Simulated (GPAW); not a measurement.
**Screening of a field by CrCl3 monolayer**

How does CrCl3 monolayer screen a perpendicular field?

Calculated with GPAW 26.7.0; GPAW, PAW setups; layer in a repeated cell with vacuum, relaxation of atoms and in-plane cell, in the first sound run; inputs show where later runs differ.

## (1) The structure

The cell holds 8 atoms: 6 Cl and 2 Cr. Its edges and angles: a = 5.982 Å, b = 5.982 Å, c = 16.728 Å, α = 90.0°, β = 90.0°, γ = 120.0°. Vacuum lies along c.

## (2) Relaxation

The atoms are relaxed first, since the surface dipole, and with it the work function, follows the positions of the outer layers.

run.py reads:

```python
import json
import numpy as np
from ase import Atoms
from ase.filters import FrechetCellFilter
from ase.optimize import BFGS
from gpaw import GPAW, PW

slab = Atoms(
    ['Cl', 'Cl', 'Cl', 'Cr', 'Cr', 'Cl', 'Cl', 'Cl'],
    positions=[
        [3.82832, 0.00000, 7.00000],
        [-1.91416, 3.31542, 7.00000],
        [1.07671, 1.86493, 7.00000],
        [-0.00000, 3.45356, 8.36384],
        [2.99088, 1.72678, 8.36384],
        [2.15343, 0.00000, 9.72768],
        [-1.07671, 1.86493, 9.72768],
        [1.91416, 3.31542, 9.72768]],
    cell=[[5.98175, 0.0, 0.0], [-2.99088, 5.18035, 0.0], [0.0, 0.0, 16.7277]],
    pbc=[True, True, True],
    magmoms=[0.0, 0.0, 0.0, 3.0, 3.0, 0.0, 0.0, 0.0])

slab.calc = GPAW(mode=PW(600), xc='PBE', kpts={'size': (6, 6, 1), 'gamma': True},
                 occupations={'name': 'fermi-dirac', 'width': 0.05}, nbands='160%',
                 convergence={'density': 1e-05}, maxiter=200,
                 symmetry={'tolerance': 1e-3}, txt='slab.txt')
result = {}
# The in-plane cell is free; stress needs a cell that repeats along all three vectors
path = []
opt = BFGS(FrechetCellFilter(slab, mask=[1, 1, 0, 0, 0, 1]), maxstep=0.2)
opt.attach(lambda: path.append((slab.get_potential_energy(), slab.positions.tolist(), slab.get_forces().tolist())))
result['relaxed'] = bool(opt.run(fmax=0.02, steps=45))
result['path'] = path
result['cell'] = slab.cell.tolist()
print('in-plane lattice', slab.cell.cellpar().round(4)[[0, 1, 5]])
energy = slab.get_potential_energy()
fermi = slab.calc.get_fermi_level()
v = slab.calc.get_electrostatic_potential().mean((0, 1)) - fermi
n = slab.calc.get_pseudo_density().mean((0, 1))
L = slab.cell[2, 2]
z = np.arange(len(v)) * L / len(v)
low, high = slab.positions[:, 2].min(), slab.positions[:, 2].max()
below, above = np.interp([low - 4.8, high + 4.8], z, v)
slopes = [np.interp(x, z, np.gradient(v, z)) for x in (low - 4.8, high + 4.8)]
eps = np.array([[slab.calc.get_eigenvalues(k, s) for k in range(len(slab.calc.get_ibz_k_points()))]
                for s in range(slab.calc.get_number_of_spins())]) - fermi
top, bottom = eps[eps < 0].max(), eps[eps > 0].min()
dipole = slab.get_dipole_moment()[2]
print(f'energy {energy:.4f} eV, Fermi level {fermi:.4f} eV, dipole {dipole:.5f} e A')
print(f'potential 4.8 A off the faces, from the Fermi level: lower {below:.4f} eV, upper {above:.4f} eV')
print(f'slope of the potential there: lower {slopes[0]:.5f}, upper {slopes[1]:.5f} eV/A')
print(f'nearest levels on the mesh: {top:.4f} and {bottom:.4f} eV')
print('magnetic moment', round(slab.get_magnetic_moment(), 3))
result.update(energy=energy, fermi=fermi, dipole=dipole, below=below, above=above, slopes=slopes, edges=[top, bottom],
              z=z.tolist(), v=v.tolist(), n=n.tolist(), positions=slab.positions.tolist(),
              forces=slab.get_forces(apply_constraint=False).tolist(), moments=slab.get_magnetic_moments().tolist())
json.dump(result, open('result.json', 'w'))
```

The run is started by

```sh
$ OMP_NUM_THREADS=1 OPENBLAS_NUM_THREADS=1 python run.py
```

Output:

```text
Step          Energy          fmax
BFGS:    0      -38.802463        0.153708
BFGS:    1      -38.803723        0.148534
BFGS:    2      -38.821907        0.049965
BFGS:    3      -38.822239        0.046254
BFGS:    4      -38.823878        0.033772
BFGS:    5      -38.824088        0.036955
BFGS:    6      -38.824802        0.041045
BFGS:    7      -38.825665        0.033834
BFGS:    8      -38.826661        0.014982
in-plane lattice [  6.0501   6.0501 120.    ]
energy -38.8267 eV, Fermi level -2.8322 eV, dipole -0.00034 e A
potential 4.8 A off the faces, from the Fermi level: lower 5.9173 eV, upper 5.9181 eV
slope of the potential there: lower -0.00023, upper -0.00015 eV/A
nearest levels on the mesh: -0.8474 and 0.9057 eV
magnetic moment 6.0
```

Run time: 36 min. Hardware: 1 thread of Arm Neoverse V2, shared host; peak memory 0.95 GiB.

Numbers from this step:

| Item | Value |
| --- | --- |
| dipole along the normal | -3.36e-4 e·Å |
| levels nearest the Fermi level on the mesh | -0.8474, 0.9057 eV from the Fermi level |
| site moments | -0.01159, -0.01159, -0.01159, 2.756, 2.756, -0.01159, -0.01159, -0.01159 μB |
| sum of the site moments | 5.443 μB |

Electrostatic potential energy of an electron (without an applied field's), less the Fermi level, planar mean against z:

z (Å), electrostatic potential energy of an electron (without an applied field's), less the Fermi level, planar mean (eV) and a bar from the least value:
```
        0        5.9 ##############################
        1        5.9 ##############################
        2        5.9 ##############################
        3        5.9 ##############################
        4        5.9 ##############################
        5        5.9 ##############################
        6        4.6 ############################
        7      -14.2 
        8       -3.6 ################
        9       -2.5 #################
       10       -7.6 ##########
       11        5.4 #############################
       12        5.9 ##############################
       13        5.9 ##############################
       14        5.9 ##############################
       15        5.9 ##############################
       16        5.9 ##############################
```

Table of pseudo valence density, planar mean by z:

| z (Å) | pseudo valence density, planar mean (e/Å³) |
| --- | --- |
| 0.00 | 0 |
| 0.52 | 0 |
| 0.87 | 0 |
| 1.39 | 0 |
| 1.74 | 0 |
| 2.27 | 0 |
| 2.61 | 9.5e-7 |
| 3.14 | 5.7e-6 |
| 3.66 | 3.1e-5 |
| 4.01 | 9.9e-5 |
| 4.53 | 5.6e-4 |
| 4.88 | 0.00182 |
| 5.40 | 0.0109 |
| 5.75 | 0.0365 |
| 6.27 | 0.199 |
| 6.80 | 0.441 |
| 7.14 | 0.449 |
| 7.67 | 0.375 |
| 8.02 | 0.293 |
| 8.54 | 0.315 |
| 8.89 | 0.312 |
| 9.41 | 0.484 |
| 9.76 | 0.422 |
| 10.28 | 0.308 |
| 10.80 | 0.0663 |
| 11.15 | 0.0199 |
| 11.67 | 0.00329 |
| 12.02 | 0.00101 |
| 12.55 | 1.8e-4 |
| 12.89 | 5.6e-5 |
| 13.42 | 9.9e-6 |
| 13.94 | 1.9e-6 |
| 14.29 | 7.3e-7 |
| 14.81 | 0 |
| 15.16 | 0 |
| 15.68 | 0 |
| 16.03 | 0 |
| 16.55 | 0 |

Site moment by atom:

| atom | site moment (μB) |
| --- | --- |
| Cl1 | -0.01 |
| Cl2 | -0.01 |
| Cl3 | -0.01 |
| Cr4 | 2.76 |
| Cr5 | 2.76 |
| Cl6 | -0.01 |
| Cl7 | -0.01 |
| Cl8 | -0.01 |

The relaxation lowered the energy of the cell by 0.0242 eV (energies extrapolated to zero smearing; the optimiser's log prints free energies). The largest force left on a free atom is 0.015 eV/Å.

## (3) Plane waves, PBE

With the geometry fixed, the planar mean of the potential gives the vacuum level on each side.

This step: GPAW, PAW setups; slab in vacuum (GPAW 26.7.0).

The cell differs from the one that the last finished run ended in (c 16.728 → 16.679 Å).

run.py reads:

```python
import json
import numpy as np
from ase import Atoms
from gpaw import GPAW, PW

slab = Atoms(
    ['Cl', 'Cl', 'Cl', 'Cr', 'Cr', 'Cl', 'Cl', 'Cl'],
    positions=[
        [3.87510, 0.00000, 7.00000],
        [-1.93755, 3.35594, 7.00000],
        [1.08751, 1.88364, 7.00000],
        [0.00000, 3.49304, 8.33952],
        [3.02507, 1.74652, 8.33952],
        [2.17503, 0.00000, 9.67905],
        [-1.08751, 1.88364, 9.67905],
        [1.93755, 3.35594, 9.67905]],
    cell=[[6.05013, 0.0, 0.0], [-3.02507, 5.23957, 0.0], [0.0, 0.0, 16.679]],
    pbc=[True, True, False],
    magmoms=[0.0, 0.0, 0.0, 3.0, 3.0, 0.0, 0.0, 0.0])

slab.calc = GPAW(mode=PW(400), xc='PBE', kpts={'size': (6, 6, 1), 'gamma': True},
                 occupations={'name': 'fermi-dirac', 'width': 0.05}, nbands='160%',
                 convergence={'density': 1e-05}, maxiter=200,
                 poissonsolver={'dipolelayer': 'xy'},
                 symmetry={'tolerance': 1e-3}, txt='slab.txt')
result = {}
energy = slab.get_potential_energy()
fermi = slab.calc.get_fermi_level()
v = slab.calc.get_electrostatic_potential().mean((0, 1)) - fermi
n = slab.calc.get_pseudo_density().mean((0, 1))
L = slab.cell[2, 2]
z = np.arange(len(v)) * L / len(v)
low, high = slab.positions[:, 2].min(), slab.positions[:, 2].max()
below, above = np.interp([low - 4.8, high + 4.8], z, v)
slopes = [np.interp(x, z, np.gradient(v, z)) for x in (low - 4.8, high + 4.8)]
eps = np.array([[slab.calc.get_eigenvalues(k, s) for k in range(len(slab.calc.get_ibz_k_points()))]
                for s in range(slab.calc.get_number_of_spins())]) - fermi
top, bottom = eps[eps < 0].max(), eps[eps > 0].min()
dipole = slab.get_dipole_moment()[2]
print(f'energy {energy:.4f} eV, Fermi level {fermi:.4f} eV, dipole {dipole:.5f} e A')
print(f'potential 4.8 A off the faces, from the Fermi level: lower {below:.4f} eV, upper {above:.4f} eV')
print(f'slope of the potential there: lower {slopes[0]:.5f}, upper {slopes[1]:.5f} eV/A')
print(f'nearest levels on the mesh: {top:.4f} and {bottom:.4f} eV')
print('magnetic moment', round(slab.get_magnetic_moment(), 3))
result.update(energy=energy, fermi=fermi, dipole=dipole, below=below, above=above, slopes=slopes, edges=[top, bottom],
              z=z.tolist(), v=v.tolist(), n=n.tolist(), positions=slab.positions.tolist(),
              forces=slab.get_forces(apply_constraint=False).tolist(), moments=slab.get_magnetic_moments().tolist())
json.dump(result, open('result.json', 'w'))
```

Output:

```text
energy -38.5796 eV, Fermi level -2.8225 eV, dipole 0.00153 e A
potential 4.8 A off the faces, from the Fermi level: lower 5.9214 eV, upper 5.9139 eV
slope of the potential there: lower -0.00006, upper 0.00006 eV/A
nearest levels on the mesh: -0.8475 and 0.9054 eV
magnetic moment 6.0
```

Elapsed: 2.8 min, on 1 thread; peak memory 0.41 GiB.

This step gave:

```
dipole along the normal                    : 0.001526 e·Å
levels nearest the Fermi level on the mesh : -0.8475, 0.9054 eV from the Fermi level
upper work function                        : 5.914 eV
lower work function                        : 5.921 eV
site moments                               : -0.01164, -0.01164, -0.01164, 2.755, 2.755, -0.01164, -0.01164, -0.01164 μB
upper ionisation energy                    : 6.761 eV
sum of the site moments                    : 5.440 μB
```

Electrostatic potential energy of an electron (without an applied field's), less the Fermi level, planar mean against z:

| z (Å) | electrostatic potential energy of an electron (without an applied field's), less the Fermi level, planar mean (eV) |
| --- | --- |
| 0.0 | 5.92 |
| 0.5 | 5.92 |
| 1.0 | 5.92 |
| 1.5 | 5.92 |
| 2.0 | 5.92 |
| 2.5 | 5.92 |
| 3.0 | 5.92 |
| 3.5 | 5.92 |
| 4.0 | 5.92 |
| 4.5 | 5.91 |
| 5.0 | 5.87 |
| 5.5 | 5.66 |
| 6.0 | 4.47 |
| 6.5 | -1.74 |
| 7.0 | -14.3 |
| 7.5 | -4.28 |
| 8.0 | -3.86 |
| 8.5 | -5.35 |
| 9.0 | -2.62 |
| 9.5 | -12.0 |
| 10.0 | -6.78 |
| 10.5 | 3.24 |
| 11.0 | 5.43 |
| 11.5 | 5.83 |
| 12.0 | 5.90 |
| 12.5 | 5.91 |
| 13.0 | 5.91 |
| 13.5 | 5.91 |
| 14.0 | 5.91 |
| 14.5 | 5.91 |
| 15.0 | 5.91 |
| 15.5 | 5.91 |
| 16.0 | 5.91 |
| 16.5 | 5.92 |

The pseudo valence density, planar mean by z:

| z (Å) | pseudo valence density, planar mean (e/Å³) |
| --- | --- |
| 0.00 | 2.6e-6 |
| 0.42 | 2.5e-6 |
| 0.83 | 2.4e-6 |
| 1.25 | 2.1e-6 |
| 1.88 | -1.2e-6 |
| 2.29 | 0 |
| 2.71 | 1.6e-6 |
| 3.13 | 6.6e-6 |
| 3.54 | 2.5e-5 |
| 3.96 | 9.5e-5 |
| 4.38 | 3.7e-4 |
| 4.80 | 0.00149 |
| 5.42 | 0.0126 |
| 5.84 | 0.0536 |
| 6.25 | 0.203 |
| 6.67 | 0.432 |
| 7.09 | 0.440 |
| 7.51 | 0.435 |
| 7.92 | 0.295 |
| 8.55 | 0.309 |
| 8.96 | 0.346 |
| 9.38 | 0.484 |
| 9.80 | 0.429 |
| 10.22 | 0.333 |
| 10.63 | 0.108 |
| 11.05 | 0.0262 |
| 11.68 | 0.00302 |
| 12.09 | 7.4e-4 |
| 12.51 | 1.8e-4 |
| 12.93 | 4.4e-5 |
| 13.34 | 1.1e-5 |
| 13.76 | 2.7e-6 |
| 14.18 | 1.3e-6 |
| 14.59 | 1.3e-6 |
| 15.22 | -1.7e-6 |
| 15.64 | -2.1e-6 |
| 16.05 | -2.4e-6 |
| 16.47 | -2.5e-6 |

The layer is gapped, so the Fermi level lies somewhere inside the gap, set by smearing and numerics, and these work functions are no property of the material; the band edges below the vacuum level are. The potential is flat to 6.3e-5 eV/Å where it is read, so the vacuum is wide enough.

## (4) In a field

A uniform field along the normal polarises the slab; the atoms stay fixed, so this is the electronic response alone.

run.py, as its differences from that of step 3:

```diff
@@ -4,2 +4,3 @@
 from gpaw import GPAW, PW
+from gpaw.external import ConstantElectricField
 
@@ -24,2 +25,3 @@
                  poissonsolver={'dipolelayer': 'xy'},
+                 external=ConstantElectricField(-0.2, [0, 0, 1]),
                  symmetry={'tolerance': 1e-3}, txt='slab.txt')
```

Output:

```text
energy -38.5940 eV, Fermi level -2.8228 eV, dipole -0.14244 e A
potential 4.8 A off the faces, from the Fermi level: lower 5.5117 eV, upper 6.3252 eV
slope of the potential there: lower -0.00019, upper -0.00006 eV/A
nearest levels on the mesh: -0.8462 and 0.9047 eV
magnetic moment 6.0
```

Elapsed: 8.6 min, on 1 thread; peak memory 0.64 GiB.

Numbers from this step:

```yaml
dipole_along_the_normal: -0.1424 e·Å
levels_nearest_the_fermi_level_on_the_mesh: -0.8462, 0.9047 eV from the Fermi level
site_moments: -0.01201, -0.01203, -0.01203, 2.755, 2.755, -0.01127, -0.01128, -0.01128 μB
potential_below_the_slab_the_applied_field_s_own_ramp_left_out: 5.512 eV from the Fermi level
potential_above_the_slab_the_applied_field_s_own_ramp_left_out: 6.325 eV from the Fermi level
```

The electrostatic potential energy of an electron (without an applied field's), less the Fermi level, planar mean by z:

z (Å), electrostatic potential energy of an electron (without an applied field's), less the Fermi level, planar mean (eV) and a bar from the least value:
```
      0.0        5.9 #############################
      0.5        5.5 #############################
      1.0        5.5 #############################
      1.5        5.5 #############################
      2.0        5.5 #############################
      2.5        5.5 #############################
      3.0        5.5 #############################
      3.5        5.5 #############################
      4.0        5.5 #############################
      4.5        5.5 #############################
      5.0        5.5 #############################
      5.5        5.3 ############################
      6.0        4.1 ###########################
      6.5       -2.1 ##################
      7.0      -14.6 
      7.5       -4.4 ###############
      8.0       -3.9 ###############
      8.5       -5.3 #############
      9.0       -2.5 #################
      9.5      -11.8 ####
     10.0       -6.5 ############
     10.5        3.6 ##########################
     11.0        5.8 #############################
     11.5        6.2 ##############################
     12.0        6.3 ##############################
     12.5        6.3 ##############################
     13.0        6.3 ##############################
     13.5        6.3 ##############################
     14.0        6.3 ##############################
     14.5        6.3 ##############################
     15.0        6.3 ##############################
     15.5        6.3 ##############################
     16.0        6.3 ##############################
     16.5        6.1 ##############################
```

Force by atom:

| atom | x (eV/Å) | y (eV/Å) | z (eV/Å) | size |
| --- | --- | --- | --- | --- |
| Cl1 | -0.0045 | 0.0000 | 0.0105 | 0.0114 |
| Cl2 | 0.0000 | -0.0021 | 0.0122 | 0.0123 |
| Cl3 | 0.0001 | 0.0020 | 0.0121 | 0.0123 |
| Cr4 | 0.0000 | 0.0016 | -0.0850 | 0.0850 |
| Cr5 | -0.0001 | -0.0014 | -0.0850 | 0.0851 |
| Cl6 | -0.0291 | 0.0000 | 0.0461 | 0.0545 |
| Cl7 | 0.0167 | -0.0271 | 0.0446 | 0.0548 |
| Cl8 | 0.0169 | 0.0270 | 0.0446 | 0.0548 |

The dipole is now -0.142 e Å, against 0.0015 in the run without a field.

## (5) Field on

run.py, as its differences from that of step 4:

```diff
@@ -25,3 +25,3 @@
                  poissonsolver={'dipolelayer': 'xy'},
-                 external=ConstantElectricField(-0.2, [0, 0, 1]),
+                 external=ConstantElectricField(-0.1, [0, 0, 1]),
                  symmetry={'tolerance': 1e-3}, txt='slab.txt')
```

Output:

```text
energy -38.5833 eV, Fermi level -2.8222 eV, dipole -0.07122 e A
potential 4.8 A off the faces, from the Fermi level: lower 5.7141 eV, upper 6.1209 eV
slope of the potential there: lower -0.00013, upper 0.00000 eV/A
nearest levels on the mesh: -0.8464 and 0.9049 eV
magnetic moment 6.0
```

It took 8.6 min on 1 thread; peak memory 0.64 GiB.

This step gave:

| Quantity | Value |
| --- | --- |
| dipole along the normal | -0.07122 e·Å |
| levels nearest the Fermi level on the mesh | -0.8464, 0.9049 eV from the Fermi level |
| site moments | -0.01182, -0.01184, -0.01184, 2.755, 2.755, -0.01145, -0.01147, -0.01147 μB |
| potential below the slab, the applied field's own ramp left out | 5.714 eV from the Fermi level |
| potential above the slab, the applied field's own ramp left out | 6.121 eV from the Fermi level |

Electrostatic potential energy of an electron (without an applied field's), less the Fermi level, planar mean against z:

z (Å), electrostatic potential energy of an electron (without an applied field's), less the Fermi level, planar mean (eV) and a bar from the least value:
```
      0.0        5.9 ##############################
      0.5        5.7 #############################
      1.0        5.7 #############################
      1.5        5.7 #############################
      2.0        5.7 #############################
      2.5        5.7 #############################
      3.0        5.7 #############################
      3.5        5.7 #############################
      4.0        5.7 #############################
      4.5        5.7 #############################
      5.0        5.7 #############################
      5.5        5.5 #############################
      6.0        4.3 ###########################
      6.5       -1.9 ##################
      7.0      -14.5 
      7.5       -4.3 ###############
      8.0       -3.9 ###############
      8.5       -5.3 #############
      9.0       -2.6 #################
      9.5      -11.9 ####
     10.0       -6.6 ###########
     10.5        3.4 ##########################
     11.0        5.6 #############################
     11.5        6.0 ##############################
     12.0        6.1 ##############################
     12.5        6.1 ##############################
     13.0        6.1 ##############################
     13.5        6.1 ##############################
     14.0        6.1 ##############################
     14.5        6.1 ##############################
     15.0        6.1 ##############################
     15.5        6.1 ##############################
     16.0        6.1 ##############################
     16.5        6.0 ##############################
```

The dipole is now -0.0712 e Å, against 0.0015 in the run without a field.

(Continued in part 2 of 2.)

[Logs are printed without paths, hosts, clocks, repeated set-up lines and the standing remarks that a program may print on its own settings, such as how far it seeks lower states.]

[Hosts, paths, dates, database ids (printed as entryN), source tags and the programs' standing remarks are cut or masked in the printed files.]
